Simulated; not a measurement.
**How many bands does the GW gap of MoSSe/MoSSe (bilayer of trigonal-prismatic sheets) need?**

How do accuracy and time trade against each other in G0W0 on MoSSe/MoSSe (bilayer of trigonal-prismatic sheets)?

Main program and level: unnamed code; G0W0 on PBE, plane waves, PAW; PAW set soft_1.

## 1. Set-up

The cell holds 6 atoms: 2 Mo, 2 S and 2 Se. Its edges and angles: a = 3.214 Å, b = 3.214 Å, c = 42.100 Å, α = 90.0°, β = 90.0°, γ = 120.0°. Regions: layer 1 (MoSSe), 3 atoms (1 Mo, 1 S and 1 Se); layer 2 (MoSSe), 3 atoms (1 Mo, 1 S and 1 Se). Vacuum lies along c.

The structure was relaxed with PBE-D3(BJ). The runs that relaxed it are not among those shown. The Coulomb interaction is cut off across the vacuum.

## 2. 224 empty bands, screening to 41 eV

Now the one-shot GW correction: screening in the RPA, then the self-energy of the levels asked for. This step takes PAW set soft_1 files.

input.yaml

```yaml
crystal:
  lattice:
    - [3.2141759517, 0.0, 0.0]
    - [-1.6070879759, 2.7835580264, 0.0]
    - [0.0, 0.0, 42.1]
  atoms:
    - { symbol: Mo, position: [0.3333333333, 0.6666666667, 0.4283084347] }
    - { symbol: S, position: [0.6666666667, 0.3333333333, 0.4647256237] }
    - { symbol: Se, position: [0.6666666667, 0.3333333333, 0.3877092541] }
    - { symbol: Mo, position: [0.6666666667, 0.3333333333, 0.5758482621] }
    - { symbol: S, position: [0.3333333333, 0.6666666667, 0.6122907459] }
    - { symbol: Se, position: [0.3333333333, 0.6666666667, 0.5352628189] }
  periodic: [true, true, false]
kpoints:
  mp_grid: { grid: [6, 6, 1] }
hamiltonian:
  xc: pbe
  pseudopotentials: { kind: paw, paw: { folder: soft_1 } }
scf:
  occupations: { method: fixed }
gw:
  n_empty_bands: 224
  ecut_chi: 41
  qp_bands: [v2, c2]
  qp_kpoints: band_edges
  screening: { model: contour_deformation }
```

Command:

```sh
> dft run input.yaml --threads 4 --pin off --max-ram 17510MiB --backend cpu --events-out ev --progress --plain --runs-dir out
```

Numbers of over 12 decimals in the logs are rounded to 6 here.

What it wrote:

```text
Engine: dft, x86_64-unknown-linux-gnu
Pseudopotentials: kind: paw
Pseudopotential: Mo, paw, valence charge 14, recommended cutoff 420 eV (normal), soft_1/Mo.paw
Pseudopotential: S, paw, valence charge 6, recommended cutoff 420 eV (normal), soft_1/S.paw
Pseudopotential: Se, paw, valence charge 16, recommended cutoff 420 eV (normal), soft_1/Se.paw
Functional definition: PBE
  parameter kappa = 0.804
  parameter beta = 0.066725
  exchange = pbe_x(kappa = kappa, mu = beta*pi^2/3)
  correlation = pbe_c(beta = beta)
Crystal: 6 atoms, lattice volume = 376.662 Å³
Basis set: ecut = 420 eV, 7473 PW (Γ)
Bands: 44, of which v1, the nominal top of the filled ones, is band 36 counted from 1 (35 counted from 0)
Symmetry: 6 space group operations
Space group: P3m1 (ITA 156), of the structure as read, at distance tolerance 7.2e-5 Å
k-points: 7 of 36 (time reversal used)
Non-local potential: Mo, projectors of the file, l = 0: 3, l = 1: 2, l = 2: 2, l = 3: 1
Non-local potential: S, projectors of the file, l = 0: 2, l = 1: 2, l = 2: 1
Non-local potential: Se, projectors of the file, l = 0: 2, l = 1: 2, l = 2: 3, l = 3: 1
PAW form: soft (Blöchl's): semilocal exchange-correlation on the pseudo side does not see the compensation charge
PAW one-centre angular grid: Mo, 590 points (default); XC on 64 Gauss nodes
PAW one-centre angular grid: S, 110 points (default); XC on 64 Gauss nodes
PAW one-centre angular grid: Se, 590 points (default); XC on 64 Gauss nodes
Initial density: superposition of atomic densities (neutral atoms: chi_scale 0, normalization atom)
Initial wavefunctions: pseudopotential atomic-orbital guess
Functional: x = pbe(κ = 0.804, μ = 0.219515), c = pbe(β = 0.066725)
SCF iter   1: F=—  HF=-22661.414430 eV  |F-HF|=—  |Δ(HF+E_count)|=         —  Δρ=4.30e-2  dr2=1.09e1  ethr=3.10e-3  ⟨swp⟩=7.0  Hψ=1485  notcnv=0  defer=36
preconditioner: auto → Resta (q_TF=auto, 2.071 Å⁻¹)  ε∞=2.7  [insulator: Δε(μ)=1.132 eV  Ē_g=8.707 eV  n_scr=26 (ndim 8)  ℏωp=11.5 eV  f_vac=0.687  ε∞_Penn≈2.7  vacuum switching on, ρ_ref=5.5e-3 e/Å³]
SCF iter   2: F=—  HF=-22660.159147 eV  |F-HF|=—  |Δ(HF+E_count)|=    1.26e0  Δρ=2.71e-2  dr2=9.06e0  ethr=3.10e-3  ⟨swp⟩=4.7  Hψ=877  notcnv=0  defer=41
SCF iter   3: F=—  HF=-22659.081397 eV  |F-HF|=—  |Δ(HF+E_count)|=    1.08e0  Δρ=1.17e-2  dr2=4.73e-1  ethr=3.10e-3  ⟨swp⟩=4.3  Hψ=643  notcnv=0  defer=39
SCF iter   4: F=—  HF=-22658.991856 eV  |F-HF|=—  |Δ(HF+E_count)|=   8.95e-2  Δρ=2.51e-3  dr2=3.73e-2  ethr=6.58e-4  ⟨swp⟩=3.1  Hψ=558  notcnv=0  defer=41
SCF iter   5: F=—  HF=-22658.999071 eV  |F-HF|=—  |Δ(HF+E_count)|=   7.21e-3  Δρ=1.99e-3  dr2=8.03e-2  ethr=5.17e-5  ⟨swp⟩=4.0  Hψ=636  notcnv=0  defer=42
SCF iter   6: F=—  HF=-22658.991787 eV  |F-HF|=—  |Δ(HF+E_count)|=   7.28e-3  Δρ=4.52e-4  dr2=2.71e-3  ethr=5.17e-5  ⟨swp⟩=3.1  Hψ=466  notcnv=0  defer=42
SCF iter   7: F=—  HF=-22658.992488 eV  |F-HF|=—  |Δ(HF+E_count)|=   7.01e-4  Δρ=5.54e-4  dr2=4.81e-3  ethr=3.76e-6  ⟨swp⟩=3.6  Hψ=654  notcnv=0  defer=42
SCF iter   8: F=—  HF=-22658.991981 eV  |F-HF|=—  |Δ(HF+E_count)|=   5.07e-4  Δρ=1.34e-4  dr2=1.53e-4  ethr=3.76e-6  ⟨swp⟩=3.0  Hψ=465  notcnv=0  defer=42
SCF iter   9: F=—  HF=-22658.992055 eV  |F-HF|=—  |Δ(HF+E_count)|=   7.39e-5  Δρ=1.42e-4  dr2=7.52e-4  ethr=2.13e-7  ⟨swp⟩=3.1  Hψ=664  notcnv=0  defer=42
SCF iter  10: F=—  HF=-22658.992002 eV  |F-HF|=—  |Δ(HF+E_count)|=   5.29e-5  Δρ=4.01e-5  dr2=1.77e-5  ethr=2.13e-7  ⟨swp⟩=3.0  Hψ=463  notcnv=0  defer=40
SCF iter  11: F=—  HF=-22658.991996 eV  |F-HF|=—  |Δ(HF+E_count)|=   6.18e-6  Δρ=1.53e-5  dr2=1.38e-6  ethr=2.46e-8  ⟨swp⟩=3.0  Hψ=612  notcnv=0  defer=38
SCF iter  12: F=-22658.991996 eV  HF=-22658.991996 eV  |F-HF|=2.85e-8  |Δ(HF+E_count)|=   5.17e-8  Δρ=3.69e-6  dr2=7.06e-8  ethr=1.39e-10  ⟨swp⟩=16.6  Hψ=2156  notcnv=0
SCF 1 converged in 12 iterations: F = -22658.991996 eV  dr2 = 7.06e-8
  greatest PAW one-centre occupation: 1.000 electrons in one spin orbital (limit 2), on the Se atom at site 5 (counted from 0), in its partial waves of l = 2
NSCF: frozen V_eff on 7 k-points
G₀W₀ screening: q 1/7
[... further progress lines ...]
SCF converged after 12 iterations
Free energy (F): -22658.991996 eV
Harris-Foulkes:  -22658.991996 eV  (|F-HF|=2.85e-8)
Internal energy: -22658.991996 eV  (E = F + TS)
E sigma→0 (E₀):  -22658.991996 eV
Fermi energy:    -5.139355 eV
--- Per-component energies (eV) ---
  E_band       = -2194.124205
  E_kinetic    = 1279.736219
  E_local      = -357213.944509  (includes V_loc(G=0)·N_el)
  E_nonlocal   = -343.192962
  E_hartree    = 177792.550126
  E_xc         = -702.109028
  E_vxc        = -787.894476  (∫ρ·V_xc dr)
  E_paw        = -11900.361936  (= ΣΔE_a)
  E_vpaw       = -713.947879  (= ΣTr[D̂ρ^β])
  E_aug_tail   = -0.000641  (compensation charges beyond the density's cutoff)
  E_ewald      = 168428.330734
  E_smearing   = -0.000000  (= −TS)
  E_closure    = -0.000000  (closes the sum)
  Σ components = -22658.991996   (vs F -22658.991996, Δ=0.00e0)
--- Band table (eV; the first three rows and the last of 7) ---
  k-point 0: bands = [... 32 lower, -6.4429, -6.4429, -5.7636, -5.1394, -3.0776, -3.0776, -2.7172, -2.7172, ... 4 higher]
  k-point 1: bands = [... 32 lower, -6.8162, -6.5516, -5.9860, -5.5875, -3.7664, -3.3196, -3.2485, -2.8883, ... 4 higher]
  k-point 2: bands = [... 32 lower, -6.9752, -6.7815, -6.3356, -6.2316, -3.8650, -3.7491, -3.1736, -3.1030, ... 4 higher]
  k-point 6: bands = [... 32 lower, -7.9251, -7.4360, -5.9487, -5.3108, -4.2594, -3.6197, -3.2687, -2.5663, ... 4 higher]
--- G₀W₀: contour deformation, 7 samples at zero and on the imaginary axis and 1 off it, 36 q-points, 224 empty bands' worth ---
  eigenvalues of the whole cell's RPA ε∞ on this k-mesh (on a slab, of 1 + 4πα/V) = 1.2520, 5.5872, 5.5872; static W/v taken at q = 0 is 0.339020
  bands read: the sum over 260 bands ends inside a degenerate multiplet in 1 slot, whose members it reads at an even weight; the widest, k=0: bands 260 to 261 (counted from 1) at 1/2 each
  gw.qp_kpoints: band_edges: 7 of 7 stored k-points solved, in 1 pass; an edge of the gap read off the rows below is read off those points alone
    ik  band        ε_KS         Σx   Σc(E_QP)       V_xc       Z   E_QP_lin       E_QP  E_QP is
     0    35     -5.7636   -18.4110     1.5303   -17.1228  0.7305    -5.5227    -5.5214  root
     0    36     -5.1394   -19.2076     1.1051   -18.4966  0.7332    -4.7478    -4.7452  root
     0    37     -3.0776   -13.8656    -3.6892   -18.4980  0.7294    -2.1026    -2.1343  root
     0    38     -3.0776   -13.8656    -3.6892   -18.4980  0.7294    -2.1026    -2.1343  root
     1    35     -5.9860   -18.6665     1.7635   -17.1251  0.7369    -5.7649    -5.7639  root
     1    36     -5.5875   -19.0997     1.4505   -17.9819  0.7249    -5.2571    -5.2548  root
     1    37     -3.7664   -13.4648    -3.4444   -17.7495  0.7371    -2.9018    -2.9261  root
     1    38     -3.3196   -14.0028    -3.7348   -18.6646  0.7363    -2.3647    -2.3925  root
     2    35     -6.3356   -19.2621     2.1160   -17.3564  0.7316    -6.1263    -6.1252  root
     2    36     -6.2316   -18.6926     1.7070   -17.2420  0.7188    -5.9769    -5.9752  root
     2    37     -3.8650   -14.1776    -3.6939   -18.7657  0.7285    -2.9433    -2.9708  root
     2    38     -3.7491   -15.3637    -3.6781   -20.0358  0.7230    -2.7198    -2.7550  root
     3    35     -5.9846   -18.4984     2.1184   -16.5104  0.7414    -5.8547    -5.8543  root
     3    36     -5.9482   -17.9465     1.6307   -16.4766  0.7320    -5.7880    -5.7875  root
     3    37     -3.7469   -16.6218    -4.0460   -21.7813  0.7145    -2.5853    -2.6334  root
     3    38     -3.3638   -15.3794    -4.2348   -20.6085  0.7112    -2.3211    -2.3696  root
     4    35     -6.4740   -18.7004     2.2361   -16.5825  0.7320    -6.3563    -6.3559  root
     4    36     -5.9035   -19.3790     1.7711   -17.9099  0.7234    -5.6036    -5.6015  root
     4    37     -4.2655   -13.6140    -3.2874   -17.7166  0.7392    -3.4300    -3.4504  root
     4    38     -3.6625   -13.8895    -3.6158   -18.4111  0.7393    -2.7316    -2.7566  root
     5    35     -6.3311   -19.0171     1.3563   -17.9960  0.7295    -5.9981    -5.9959  root
     5    36     -5.6958   -18.9969     1.3380   -18.0013  0.7286    -5.3558    -5.3534  root
     5    37     -3.8876   -15.1061    -3.5825   -19.6322  0.7254    -2.9138    -2.9441  root
     5    38     -3.3363   -15.5929    -4.0735   -20.6846  0.7147    -2.2756    -2.3180  root
     6    35     -5.9487   -19.0676     0.8668   -18.6192  0.7295    -5.5333    -5.5303  root
     6    36     -5.3108   -19.0386     0.8459   -18.6215  0.7298    -4.8850    -4.8819  root
     6    37     -4.2594   -16.0327    -3.4120   -20.4644  0.7259    -3.2095    -3.2395  root
     6    38     -3.6197   -16.0306    -3.4206   -20.4767  0.7251    -2.5616    -2.5942  root
```

The job ended after 95 s (4 threads of Intel Xeon Platinum 8375C at 2.90GHz (Ice Lake), shared host; peak memory 2.5 GiB; 5.8 min of CPU time).

Reading the cycles: dr2 is the Hartree energy of the density residual (eV), the measure of convergence; HF is the Harris–Foulkes estimate of the energy, which meets the free energy F at convergence.

This step gave:

* bands summed: 260
* plane waves in the screening matrix: 229
* q-points in the mesh: 36
* G0W0 gap on the mesh: 1.295 eV
* k of the valence top: 0, 0, 0
* k of the conduction bottom: 0.1667, 0.1667, 0
* starting gap on the mesh: 0.8739 eV
* Z at the valence top: 0.7332
* Z at the conduction bottom: 0.7392
* least direct G0W0 gap on the computed points: 1.642 eV

The gap on the mesh goes from 0.87 eV to 1.29 eV, a correction of +0.42 eV. Between the two edge states, bare exchange in place of the xc potential would open the gap by 4.81 eV, and correlation takes back 4.39 eV.

## 3. 555 empty bands, screening to 75 eV

Bands and screening cutoff are moved together, since each hides the error of the other.

Changes to input.yaml since step 2:

```diff
@@ -20,5 +20,6 @@
   occupations: { method: fixed }
+  convergence: { dr2_threshold: 1.0e-10 }
 gw:
-  n_empty_bands: 224
-  ecut_chi: 41
+  n_empty_bands: 555
+  ecut_chi: 75.0
   qp_bands: [v2, c2]
```

What it wrote:

```text
[...]
Crystal: 6 atoms, lattice volume = 376.662 Å³
Basis set: ecut = 420 eV, 7473 PW (Γ)
Bands: 44, of which v1, the nominal top of the filled ones, is band 36 counted from 1 (35 counted from 0)
[... 1 set-up line as in the run before ...]
[...]
k-points: 7 of 36 (time reversal used)
[...]
SCF iter   1: F=—  HF=-22661.414430 eV  |F-HF|=—  |Δ(HF+E_count)|=         —  Δρ=4.30e-2  dr2=1.09e1  ethr=3.10e-3  ⟨swp⟩=7.0  Hψ=1485  notcnv=0  defer=36
[...]
SCF iter  17: F=-22658.991996 eV  HF=-22658.991996 eV  |F-HF|=0.00e0  |Δ(HF+E_count)|=  6.55e-11  Δρ=6.30e-8  dr2=6.92e-11  ethr=1.00e-12  ⟨swp⟩=18.6  Hψ=1596  notcnv=0
SCF 1 converged in 17 iterations: F = -22658.991996 eV  dr2 = 6.92e-11
[...]
NSCF: frozen V_eff on 7 k-points
WARN: eigensolver did not converge (k=2): 2 band(s) unlocked after 6 eigensolves, warm-restarted (20 sweeps on the last) at ethr=1.03e-11 eV (storage-precision floor; scheduled 1.00e-12 eV) (lowest unlocked band 594, counted from 0; max residual 5.48e-5 eV among the unlocked bands, 5.48e-5 eV over every band; other slots of this pass that fall short are told together in one closing line; warning suppressed until the next SCF loop or pass starts)
G₀W₀ screening: q 1/7
[... further progress lines ...]
SCF converged after 17 iterations
Free energy (F): -22658.991996 eV
[...]
Internal energy: -22658.991996 eV  (E = F + TS)
E sigma→0 (E₀):  -22658.991996 eV
Fermi energy:    -5.139091 eV
[...]
--- Band table (eV; the first three rows and the last of 7) ---
[...]
k-point 6: bands = [... 32 lower, -7.9248, -7.4358, -5.9483, -5.3105, -4.2590, -3.6195, -3.2684, -2.5659, ... 4 higher]
[...]
band pass: the eigensolver left bands unlocked in 1 slot; of largest residual, k=2: 1 band unlocked, the lowest band 595 (counted from 1), max residual 5.48e-5 eV over all its bands; `*` marks the rows of those k-points, and any row can be off: every row's sums read bands of every k-point
[...]
0    35     -5.7633   -18.4110     1.2275   -17.1228  0.7235    -5.8240    -5.8239  root
     0    36     -5.1391   -19.2076     0.7687   -18.4966  0.7256    -5.0814    -5.0813  root
     0    37     -3.0772   -13.8656    -4.0220   -18.4980  0.7214    -2.4550    -2.4668  root
     0    38     -3.0772   -13.8656    -4.0220   -18.4980  0.7214    -2.4550    -2.4668  root
     1    35     -5.9857   -18.6666     1.4448   -17.1253  0.7296    -6.0824    -6.0821  root
     1    36     -5.5873   -19.0997     1.1394   -17.9819  0.7176    -5.5657    -5.5657  root
     1    37     -3.7660   -13.4647    -3.7470   -17.7494  0.7305    -3.2197    -3.2283  root
     1    38     -3.3193   -14.0028    -4.0501   -18.6646  0.7291    -2.6968    -2.7076  root
     2    35     -6.3354   -19.2621     1.7937   -17.3564  0.7246    -6.4477    -6.4474  root *
     2    36     -6.2313   -18.6926     1.4193   -17.2420  0.7121    -6.2627    -6.2626  root *
     2    37     -3.8647   -14.1776    -3.9965   -18.7657  0.7214    -3.2622    -3.2731  root *
     2    38     -3.7487   -15.3637    -4.0126   -20.0358  0.7154    -3.0753    -3.0892  root *
[...]
6    35     -5.9483   -19.0676     0.5515   -18.6193  0.7231    -5.8453    -5.8450  root
     6    36     -5.3105   -19.0386     0.5263   -18.6215  0.7231    -5.2015    -5.2013  root
     6    37     -4.2590   -16.0327    -3.7548   -20.4645  0.7179    -3.5692    -3.5820  root
     6    38     -3.6195   -16.0306    -3.7641   -20.4767  0.7171    -2.9247    -2.9374  root
```

Elapsed: 9 min, on 4 threads; peak memory 7 GiB; 32 min of CPU time.

Numbers from this step:

```
bands summed                                 : 591
plane waves in the screening matrix          : 539
q-points in the mesh                         : 36
G0W0 gap on the mesh                         : 1.341 eV
k of the valence top                         : 0, 0, 0
k of the conduction bottom                   : 0.1667, 0.1667, 0
starting gap on the mesh                     : 0.8740 eV
Z at the valence top                         : 0.7256
Z at the conduction bottom                   : 0.7327
least direct G0W0 gap on the computed points : 1.619 eV
```

Against the run with 6×6×1 mesh, 224 empty bands, screening to 41 eV, PAW set soft_1 files, the gap moves by +0.05 eV.

## 4. Convergence and cost

Times are wall times on 4 threads of Intel Xeon Platinum 8375C at 2.90GHz (Ice Lake), shared host, good to a factor of about two.

| mesh | files | frequency | bands summed | cutoff (eV) | start (eV) | G0W0 (eV) | time | host memory (GiB) |
| --- | --- | --- | --- | --- | --- | --- | --- | --- |
| 6×6×1 | PAW set soft_1 | contour deformation | 260 | 41 | 0.874 | 1.295 | 95 s | 2.5 |
| 6×6×1 | PAW set soft_1 | contour deformation | 591 | 75 | 0.874 | 1.341 | 9 min | 7 |

The parts of the quasiparticle energy at the two band edges (eV; QP = start + Σx + Σc − Vxc):

| run | edge | start | Σx | Σc | Vxc | Z | QP |
| --- | --- | --- | --- | --- | --- | --- | --- |
| 260 bands | valence top | -5.14 | -19.21 | 1.11 | -18.50 | 0.73 | -4.75 |
| 260 bands | conduction bottom | -4.27 | -13.61 | -3.29 | -17.72 | 0.74 | -3.45 |
| 591 bands | valence top | -5.14 | -19.21 | 0.77 | -18.50 | 0.73 | -5.08 |
| 591 bands | conduction bottom | -4.27 | -13.61 | -3.58 | -17.72 | 0.73 | -3.74 |

## 5. Outcome

```yaml
260_bands_41_ev: 1.295 eV
591_bands_75_ev: 1.341 eV
estimated_limit_in_bands_and_cutoff: 1.38 eV
mesh_and_start: 6×6×1, PBE
```

**Reading.** A line in one over the bands through the two rungs gives 1.38 eV, +0.04 eV from the top rung; with two points alone it is an unchecked estimate. The rungs stand 0.08 eV (260 bands) and 0.04 eV (591 bands) from it. From 260 to 591 bands the gap moves by +0.05 eV while the time grows 5.7-fold. Σc changes by −0.34 eV at the valence top and −0.29 eV at the conduction bottom, so the levels themselves move more than the gap between them. The mesh in the plane is coarse for a sheet; gap and any exciton binding can still move on denser ones. The many-body steps are scalar-relativistic: spin-orbit coupling is not in them.

[Paths, hosts, dates, memory and timing lines, banners, echoed tables and standing remarks are left out of the program output.]

[Logs are printed without paths, hosts, clocks, repeated set-up lines and the standing remarks that a program may print on its own settings, such as how far it seeks lower states.]

[Runs of the session that timed out or met a known fault of the program may be left out.]

[Cells called generated may have been cut or substituted from an entry of the Crystallography Open Database or the Materials Project.]

[Hosts, paths, dates, database ids (printed as entryN), source tags and the programs' standing remarks are cut or masked in the printed files.]
